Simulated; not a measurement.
# Na3P (model cell, started as anti-ReO3 type): phonon inputs changed, part 2 of 2

Which inputs matter for the phonons of Na3P (model cell, started as anti-ReO3 type), and which break the run?

DFT PBEsol, scalar-relativistic, plane waves, PAW; PAW set soft_1.

So far, highest frequency on the path or at a solved wavevector (cm⁻¹): step 3 (phonons on a q mesh) 313.

The structure was built from a prototype and need not be the compound's stable phase.

## (4) Test: three SCF iterations

The change under test: three SCF iterations. The ground state may not be reached. Against the base run the input also has no typed dielectric and Born tensors and no q mesh.

input.yaml reads:

```yaml
crystal:
  lattice:
    - [5.4616866044, 0.0, 0.0]
    - [0.0, 5.4616866044, 0.0]
    - [0.0, 0.0, 5.4616866044]
  atoms:
    - { symbol: P, position: [0.0, 0.0, 0.0] }
    - { symbol: Na, position: [0.5, 0.0, 0.0] }
    - { symbol: Na, position: [0.0, 0.5, 0.0] }
    - { symbol: Na, position: [0.0, 0.0, 0.5] }
kpoints:
  mp_grid: { grid: [10, 10, 10] }
hamiltonian:
  xc: pbesol
  pseudopotentials: { kind: paw, paw: { folder: soft_1 }, xc_functional: pbe }
scf:
  occupations: { method: fixed }
  max_iter: 3
output:
  eigenvalues: true
phonons:
  method: dfpt
```

The run is started by

```bash
> dft run input.yaml --threads 4 --pin off --max-ram 10240MiB --backend cpu --events-out ev --progress --plain --runs-dir out
```

Numbers of over 12 decimals in the logs are rounded to 6 here.

The log of the run:

```text
zone centre: on kpoints.mp_grid the ground state, and the responses unless they are solved on pairs of k-points, stand on 216 of the mesh's 1000 k-points, reduced under 8 symmetry operations, with k and −k counted as one. Each operation leaves every solved displacement unchanged or reverses it
Engine: dft, aarch64-unknown-linux-gnu
Pseudopotentials: kind: paw
Pseudopotential: P, paw, valence charge 5, recommended cutoff 420 eV (normal), soft_1/P.paw
Pseudopotential: Na, paw, valence charge 9, recommended cutoff 420 eV (normal), soft_1/Na.paw
Functional definition: PBEsol
  exchange = pbesol_x
  correlation = pbesol_c
Crystal: 4 atoms, lattice volume = 162.922 Å³
Basis set: ecut = 420 eV, 3191 PW (Γ), exchange–correlation on 80×80×80 points (8 copies of the dense FFT grid, shifted against one another)
Bands: 20, of which v1, the nominal top of the filled ones, is band 16 counted from 1 (15 counted from 0)
Symmetry: 48 space group operations
k-points: 216 of 1000 (irreducible under 8 space group operations)
Non-local potential: P, projectors of the file, l = 0: 2, l = 1: 2, l = 2: 1
Non-local potential: Na, projectors of the file, l = 0: 3, l = 1: 2, l = 2: 1
PAW form: soft (Blöchl's): semilocal exchange-correlation on the pseudo side does not see the compensation charge
PAW frozen core: P, regenerated for the run's functional, and the local potential with it (the file was generated under x = pbe(κ = 0.804, μ = 0.219515), c = pbe(β = 0.066725))
PAW frozen core: Na, regenerated for the run's functional, and the local potential with it (the file was generated under x = pbe(κ = 0.804, μ = 0.219515), c = pbe(β = 0.066725))
PAW one-centre angular grid: P, 110 points (default); XC on 64 Gauss nodes
PAW one-centre angular grid: Na, 110 points (default); XC on 64 Gauss nodes
Initial density: superposition of atomic densities (chi_scale 0.1, normalization cell, long waves kept (reshape's long-wave potential 0.01 eV rms))
Initial wavefunctions: pseudopotential atomic-orbital guess
Functional: x = pbesol(κ = 0.804, μ = 0.123457), c = pbesol(β = 0.046)
SCF iter   1: F=—  HF=-5169.407228 eV  |F-HF|=—  |Δ(HF+E_count)|=         —  Δρ=2.42e-2  dr2=3.48e0  ethr=3.10e-3  ⟨swp⟩=8.4  Hψ=48552  notcnv=0
preconditioner: auto → Resta (q_TF=auto, 2.080 Å⁻¹)  ε∞=2.5  [insulator: Δε(μ)=1.580 eV  Ē_g=6.717 eV  n_scr=26 (ndim 8)  ℏωp=8.2 eV  f_vac=0.090  ε∞_Penn≈2.5]
SCF iter   2: F=—  HF=-5168.525266 eV  |F-HF|=—  |Δ(HF+E_count)|=   8.82e-1  Δρ=1.05e-2  dr2=3.97e-1  ethr=3.10e-3  ⟨swp⟩=8.9  Hψ=33907  notcnv=0
SCF iter   3: F=—  HF=-5168.445535 eV  |F-HF|=—  |Δ(HF+E_count)|=   7.97e-2  Δρ=4.45e-3  dr2=9.92e-2  ethr=1.24e-3  ⟨swp⟩=6.4  Hψ=29950  notcnv=0
Error: did not converge after 3 iterations: dr2 = 9.92e-2 (threshold 1.00e-10), under the density mixer `msr1`, which `scf.mixing.algorithm: auto` chose by the deck's other keys (type `scf.mixing.algorithm: msr1` to keep it); at k-index 0, counted from 0 in this SCF's own list of k-points, the highest band that the last eigensolve's fill by count filled, -0.136651 eV, and the lowest that it left empty, 0.436365 eV, l [...]
```

Elapsed: 7.9 s, on 4 threads of Arm Neoverse V2, shared host; peak memory 0.74 GiB.

The run stopped without converging, so none of its numbers is a property of the system.

The program's message: “did not converge after 3 iterations: dr2 = 9.92e-2 (threshold 1.00e-10), under the density mixer `msr1`, which `scf.mixing.algorithm: auto` chose by the deck's other keys (type `scf.mixing.algorithm: …”

The fault put into the input: too few SCF iterations.

## (5) Test: cold smearing 0.2 eV

The change under test: cold smearing 0.2 eV. Against the base run the input also has no typed dielectric and Born tensors.

The program narrowed the width to 0.0511 eV.

input.yaml, the sections that differ from step 4:

```yaml
scf:
  occupations: { method: cold, width: 0.2 }
phonons:
  method: dfpt
  qmesh: [2, 2, 2]
  temperatures: { t_max: 1000, t_step: 50 }
  qpath:
    path:
      - [[0.0, 0.0, 0.0], [0.0, 0.5, 0.0], [0.5, 0.5, 0.0], [0.0, 0.0, 0.0], [0.5, 0.5, 0.5], [0.0, 0.5, 0.0]]
      - [[0.5, 0.5, 0.5], [0.5, 0.5, 0.0]]
    npoints: 10
# crystal, kpoints, hamiltonian, output: as in step 4
```

The log of the run:

```text
[...]
Crystal: 4 atoms, lattice volume = 162.922 Å³
Basis set: ecut = 420 eV, 3191 PW (Γ), exchange–correlation on 80×80×80 points (8 copies of the dense FFT grid, shifted against one another)
Bands: 20, of which v1, the nominal top of the filled ones, is band 16 counted from 1 (15 counted from 0)
Symmetry: 48 space group operations
k-points: 56 of 1000
[...]
SCF iter   1: F=—  HF=-5169.408227 eV  |F-HF|=—  |Δ(HF+E_count)|=         —  Δρ=2.42e-2  dr2=3.44e0  ethr=3.10e-3  ⟨swp⟩=6.2  Hψ=5382  notcnv=0
[...]
SCF iter  24: F=-5168.434001 eV  HF=-5168.434001 eV  |F-HF|=1.18e-11  |Δ(HF+E_count)|=  6.18e-11  S|Δr|=   1.63e-9  Δρ=3.00e-8  dr2=2.15e-12  ethr=1.00e-12  ⟨swp⟩=5.1  Hψ=4954  notcnv=0
SCF 1 converged in 24 iterations: F = -5168.434001 eV  dr2 = 2.15e-12
[...]
iter 1 solved again at ethr=2.37e-7 eV; its pass at ethr=3.10e-3 eV (dr2=7.58e-5 eV) is discarded
[...]
SCF iter  22: F=-5168.434001 eV  HF=-5168.434001 eV  |F-HF|=4.55e-12  |Δ(HF+E_count)|=  1.82e-11  S|Δr|=  4.72e-10  Δρ=1.92e-8  dr2=2.70e-12  ethr=1.00e-12  ⟨swp⟩=2.0  Hψ=2706  notcnv=0
SCF 2 converged in 22 iterations: F = -5168.434001 eV  dr2 = 2.70e-12
[...]
k-points: 126 of 1000 (irreducible under 8 space group operations, time reversal used)
[...]
SCF iter   1: F=—  HF=-5168.434001 eV  |F-HF|=—  |Δ(HF+E_count)|=         —  Δρ=1.26e-7  dr2=1.46e-11  ethr=5.02e-8  ⟨swp⟩=4.1  Hψ=18625  notcnv=0  defer=242
eigensolver tolerance schedule: the retry pair's looser diagonalisation over-reported the residual by 1100074.76 of it (diagonalisation noise at an unbounded share of the residual, at the tolerance the schedule requests for it); recorded, not acted on — ethr = c·dr2/N_el stays at c = 1.0e-1
[...]
SCF iter   2: F=—  HF=-5168.434001 eV  |F-HF|=—  |Δ(HF+E_count)|=   2.39e-7  Δρ=8.02e-8  dr2=1.59e-11  ethr=1.00e-12  ⟨swp⟩=10.2  Hψ=13557  notcnv=0
SCF iter   3: F=-5168.434001 eV  HF=-5168.434001 eV  |F-HF|=2.73e-12  |Δ(HF+E_count)|=  1.82e-12  Δρ=4.74e-8  dr2=3.60e-12  ethr=1.00e-12  ⟨swp⟩=1.0  Hψ=5544  notcnv=0
SCF 3 converged in 3 iterations: F = -5168.434001 eV  dr2 = 3.60e-12
[...]
k-points: 196 of 1728 (irreducible under 8 space group operations, time reversal used)
[...]
SCF iter   4: F=-5168.434024 eV  HF=-5168.434024 eV  |F-HF|=3.37e-11  |Δ(HF+E_count)|=  2.44e-10  Δρ=7.91e-8  dr2=2.06e-11  ethr=1.00e-12  ⟨swp⟩=6.7  Hψ=17268  notcnv=0
SCF 4 converged in 4 iterations: F = -5168.434024 eV  dr2 = 2.06e-11
[...]
WARN: field response: the 12×12×12 k-mesh looks too coarse for the field response at k = (0.0000, 0.0000, 0.0000), direct gap 0.513 eV: take ε∞, Z* and everything formed from them as unconverged in the mesh. The response there varies over an interband length of 5.22 Å as this mesh's differences read it, which a coarse mesh reads short; the mesh's real-space period, 65.5 Å, is under 14 times that, 73.1 Å: inside a basis, on 14×14×14 points, no mesh in reach settles the response, and the basis was left for a k-mesh; the unit cell's calculation goes to no denser one, since its bounds end there (phonons.dielectric has them); [rest of the remark cut]
[...]
WARN: eigensolver did not converge in 13 slots of this pass, the one above among them; of largest residual over every band (k=14): 1 band(s) unlocked (lowest unlocked band 19, counted from 0; max residual 1.14e-4 eV among the unlocked bands, 1.14e-4 eV over every band); of lowest unlocked band (k=1): band 19
[...]
SCF converged after 24 iterations
Stability not checked: this state was not tested for a lower state beside it, because cold or Methfessel-Paxton smearing, or corrected tetrahedra, fill the levels in a way that the test cannot read (fill_not_monotonic; see scf.lower_state_search)
Free energy (F): -5168.434001 eV
F+E_penalty+E_count: -5168.434001 eV  (lagrangian_ev)
[...]
Internal energy: -5168.434001 eV  (E = F + TS)
E sigma→0 (E₀):  -5168.434001 eV
Fermi energy:    0.469082 eV
Smearing:        width narrowed from 0.2000 eV (input) to 0.0511 eV after iteration 13, whose occupations did not sum to the number of electrons (Fermi level in a gap)
Step filling:    the computed levels leave a gap of 0.3378 eV = 6.6 smearing widths at the electron count; against every level under it full and every level over it empty, smearing changes F+E_penalty+E_count by -6.39e-8 meV and its σ→0 estimate by -1.08e-6 meV
[...]
--- Band table (eV; the first three rows and the last of 56) ---
  k-point 0: bands = [... 12 lower, -7.6195, 0.0821, 0.0821, 0.0821, 0.5946, 4.1288, 4.1288, 6.0811]
  k-point 1: bands = [... 12 lower, -7.6113, -0.1290, 0.0909, 0.0909, 0.8042, 4.1116, 4.1805, 5.8980]
  k-point 2: bands = [... 12 lower, -7.5894, -0.4574, 0.1145, 0.1145, 1.1491, 3.9494, 4.3351, 5.5403]
  k-point 55: bands = [... 12 lower, -7.3647, -0.4797, -0.4797, -0.4797, 2.7874, 2.7874, 2.7874, 3.8274]
[...]
ASR residual: 2.990e-5 → 0.000e0 eV/Å²; symmetrization residual: 1.081e-6 eV/Å²
  ASR residual per site (eV/Å²): 7.62e-6 2.99e-5 2.99e-5 2.99e-5
[...]
Unit cell's response to a homogeneous field, on a k mesh of 12×12×12: 1 representative field direction (Σ response iterations 8)
  ε∞ (high-frequency dielectric tensor):
        5.797157    -0.000000     0.000000
        0.000000     5.797157     0.000000
        0.000000     0.000000     5.797157
  ε⁰ (static dielectric tensor): not given — the deck does not say what the cell's rigid motions are, and on a molecule in a box or a wire the rigid rotations would enter the sum over the modes at Γ. For a crystal or a slab, whose only rigid motions are the translations, set phonons.rigid_motions: translations.
  Born effective charges Z* (e; rows j = field, columns β = displacement):
    site 0:
        -1.94021   -0.00000   -0.00000
        -0.00000   -1.94021    0.00000
        -0.00000    0.00000   -1.94021
    site 1:
         1.36061   -0.00000    0.00000
         0.00000    0.28980    0.00000
         0.00000    0.00000    0.28980
    site 2:
         0.28980    0.00000    0.00000
         0.00000    1.36061    0.00000
         0.00000    0.00000    0.28980
    site 3:
         0.28980   -0.00000   -0.00000
         0.00000    0.28980    0.00000
        -0.00000    0.00000    1.36061
  Z* charge neutrality: 2.605e-5 e pre-enforcement
  k-mesh period / interband length: 65.5 Å / 5.22 Å = 12.56 at k = (0.0000, 0.0000, 0.0000), direct gap 0.513 eV — UNDER 14: by this measure the k-mesh is too coarse for the response
  optical modes at Γ without the LO–TO term, one row a degenerate level:
      ω (cm⁻¹)  modes    IR ((D/Å)²/amu)
         71.54      3             0.0000
        111.82      3             1.0764
        296.71      3            13.4144
  optical modes at Γ + LO–TO along q̂ = [1.0000, 0.0000, 0.0000]:
      ω (cm⁻¹)  modes    IR ((D/Å)²/amu)
         71.54      3             0.0000
        111.82      2             0.7176
        114.97      1             0.2782
        296.71      2             8.9430
        313.42      1             4.5521
  optical modes at Γ + LO–TO along q̂ = [0.0000, 1.0000, 0.0000]:
      ω (cm⁻¹)  modes    IR ((D/Å)²/amu)
         71.54      3             0.0000
        111.82      2             0.7176
        114.97      1             0.2782
        296.71      2             8.9430
        313.42      1             4.5521
  optical modes at Γ + LO–TO along q̂ = [0.0000, 0.0000, 1.0000]:
      ω (cm⁻¹)  modes    IR ((D/Å)²/amu)
         71.54      3             0.0000
        111.82      2             0.7176
        114.97      1             0.2782
        296.71      2             8.9430
        313.42      1             4.5521
--- Phonons (arbitrary-q DFPT): 4 irreducible q on the 2×2×2 mesh ---
[...]
interpolated dispersion: 63 rows × 12 modes
[...]
```

Elapsed: 4.4 min, on 4 threads; peak memory 2.4 GiB; 17 min of CPU time.

Numbers from this step:

```
sum-rule residual before enforcement    : 2.99e-5 eV/Å²
miss of the charge sum rule             : 2.61e-5 e
mean high-frequency dielectric constant : 5.797
```

Frequencies (cm⁻¹) solved at each irreducible wavevector; negative means imaginary. Frequencies by wavevector, by row:

```csv
q in reciprocal lattice units,star,mode 1,mode 2,mode 3,mode 4,mode 10,mode 11,mode 12
0 0 0,1,0,0,0,71.5,296.7,296.7,296.7
0 0 -0.5,3,30,30,77.2,77.7,243.8,295.9,295.9
0 -0.5 -0.5,3,19.4,59.8,77.6,77.6,226.1,248.2,295.3
-0.5 -0.5 -0.5,1,17.5,17.5,17.5,132.1,226,226,252.5
```

Without the LO-TO term. Patterns of degenerate modes are one choice out of their space. Modes at Γ, with each element's share of the kinetic energy:

```csv
mode,frequency (cm⁻¹),symmetry,P %,Na %
1,0.0,acoustic,31,69
2,0.0,acoustic,31,69
3,0.0,acoustic,31,69
4,71.5,T2u,0,100
5,71.5,T2u,0,100
6,71.5,T2u,0,100
7,111.8,T1u,28,72
8,111.8,T1u,28,72
9,111.8,T1u,28,72
10,296.7,T1u,41,59
11,296.7,T1u,41,59
12,296.7,T1u,41,59
```

With cold smearing 0.2 eV the modes on the same q mesh, paired by rank, move by less than 0.1 cm⁻¹.

## (6) Test: symmetry off

The change under test: symmetry off. The result should not change, only the cost. Against the base run the input also has no typed dielectric and Born tensors and no q mesh.

input.yaml, the sections that differ from step 5:

```yaml
crystal:
  lattice:
    - [5.4616866044, 0.0, 0.0]
    - [0.0, 5.4616866044, 0.0]
    - [0.0, 0.0, 5.4616866044]
  atoms:
    - { symbol: P, position: [0.0, 0.0, 0.0] }
    - { symbol: Na, position: [0.5, 0.0, 0.0] }
    - { symbol: Na, position: [0.0, 0.5, 0.0] }
    - { symbol: Na, position: [0.0, 0.0, 0.5] }
  symmetry: { detect: false }
scf:
  occupations: { method: fixed }
phonons:
  method: dfpt
# kpoints, hamiltonian, output: as in step 5
```

The log of the run:

```text
[...]
Crystal: 4 atoms, lattice volume = 162.922 Å³
Basis set: ecut = 420 eV, 3191 PW (Γ), exchange–correlation on 80×80×80 points (8 copies of the dense FFT grid, shifted against one another)
Bands: 20, of which v1, the nominal top of the filled ones, is band 16 counted from 1 (15 counted from 0)
Symmetry: 1 space group operations
k-points: 504 of 1000 (time reversal used)
[...]
SCF iter   1: F=—  HF=-5169.407891 eV  |F-HF|=—  |Δ(HF+E_count)|=         —  Δρ=2.42e-2  dr2=3.45e0  ethr=3.10e-3  ⟨swp⟩=5.3  Hψ=41336  notcnv=0  defer=731
[...]
SCF iter  11: F=-5168.434001 eV  HF=-5168.434001 eV  |F-HF|=3.64e-12  |Δ(HF+E_count)|=  1.82e-12  Δρ=3.47e-8  dr2=4.24e-12  ethr=1.00e-12  ⟨swp⟩=6.9  Hψ=41399  notcnv=0
SCF 1 converged in 11 iterations: F = -5168.434001 eV  dr2 = 4.24e-12
[...]
SCF converged after 11 iterations
Free energy (F): -5168.434001 eV
[...]
Internal energy: -5168.434001 eV  (E = F + TS)
E sigma→0 (E₀):  -5168.434001 eV
Fermi energy:    0.256780 eV
[...]
--- Band table (eV; the first three rows and the last of 504) ---
  k-point 0: bands = [... 12 lower, -7.6195, 0.0821, 0.0821, 0.0821, 0.5946, 4.1288, 4.1288, 6.0811]
  k-point 1: bands = [... 12 lower, -7.6113, -0.1290, 0.0909, 0.0909, 0.8042, 4.1116, 4.1805, 5.8980]
  k-point 2: bands = [... 12 lower, -7.5894, -0.4574, 0.1145, 0.1145, 1.1491, 3.9494, 4.3351, 5.5403]
  k-point 503: bands = [... 12 lower, -7.3647, -0.4797, -0.4797, -0.4797, 2.7874, 2.7874, 2.7874, 3.8274]
[...]
k mesh reduced under 1 symmetry operation, with k and −k counted as one. Each operation leaves every solved perturbation unchanged. A smaller set is not used because the run's symmetry group and k mesh have no further operation
  ASR residual: 5.613e-5 → 0.000e0 eV/Å²; symmetrization residual: 8.642e-7 eV/Å²
  ASR residual per site (eV/Å²): 4.65e-5 5.49e-5 5.61e-5 4.49e-5
[...]
non-analytic LO–TO correction: not included (Born effective charges unavailable; polar crystals: no LO–TO splitting at Γ)
```

The job ended after 5.6 min (4 threads; peak memory 4.2 GiB).

This step gave:

```yaml
sum_rule_residual_before_enforcement: 5.61e-5 eV/Å²
```

Without the LO-TO term. Patterns of degenerate modes are one choice out of their space. The modes at Γ (shares of kinetic energy by element, %):

```csv
mode,frequency (cm⁻¹),symmetry,P %,Na %
1,0.0,acoustic,31,69
2,0.0,acoustic,31,69
3,0.0,acoustic,31,69
4,71.5,T2u,0,100
5,71.5,T2u,0,100
6,71.5,T2u,0,100
7,111.8,T1u,28,72
8,111.8,T1u,28,72
9,111.8,T1u,28,72
10,296.7,T1u,41,59
11,296.7,T1u,41,59
12,296.7,T1u,41,59
```

With symmetry off the modes at Γ move by less than 0.1 cm⁻¹.

## (7) Summary of results

```
highest optical mode at the zone centre (no LO-TO term), base                 : 297 cm⁻¹
lowest optical zone-centre mode, base                                         : 71.5 cm⁻¹
highest optical mode at the zone centre (no LO-TO term), cold smearing 0.2 eV : 297 cm⁻¹
lowest optical zone-centre mode, cold smearing 0.2 eV                         : 71.5 cm⁻¹
highest optical mode at the zone centre (no LO-TO term), symmetry off         : 297 cm⁻¹
lowest optical zone-centre mode, symmetry off                                 : 71.5 cm⁻¹
```

In words: With three SCF iterations the run did not converge: too few SCF iterations. With cold smearing 0.2 eV the modes on the same q mesh, paired by rank, move by less than 0.1 cm⁻¹. With symmetry off the modes at Γ move by less than 0.1 cm⁻¹. With the field response the log warns that the k mesh is coarse for the force constants too, so the frequencies may not be converged. In at least one run the field response is not settled by the k meshes in reach, so its dielectric tensor, Born charges and longitudinal modes are rough. The PAW files were made for PBE and serve the other functionals too. The starting cell was built on a prototype and not taken from a measurement, so the phase need not exist. These are harmonic frequencies at zero temperature: anharmonic shifts, linewidths and thermal expansion are left out.

[Logs are printed without paths, hosts, clocks, repeated set-up lines and the standing remarks that a program may print on its own settings, such as how far it seeks lower states.]

[Hosts, paths, dates, database ids (printed as entryN), source tags and the programs' standing remarks are cut or masked in the printed files.]
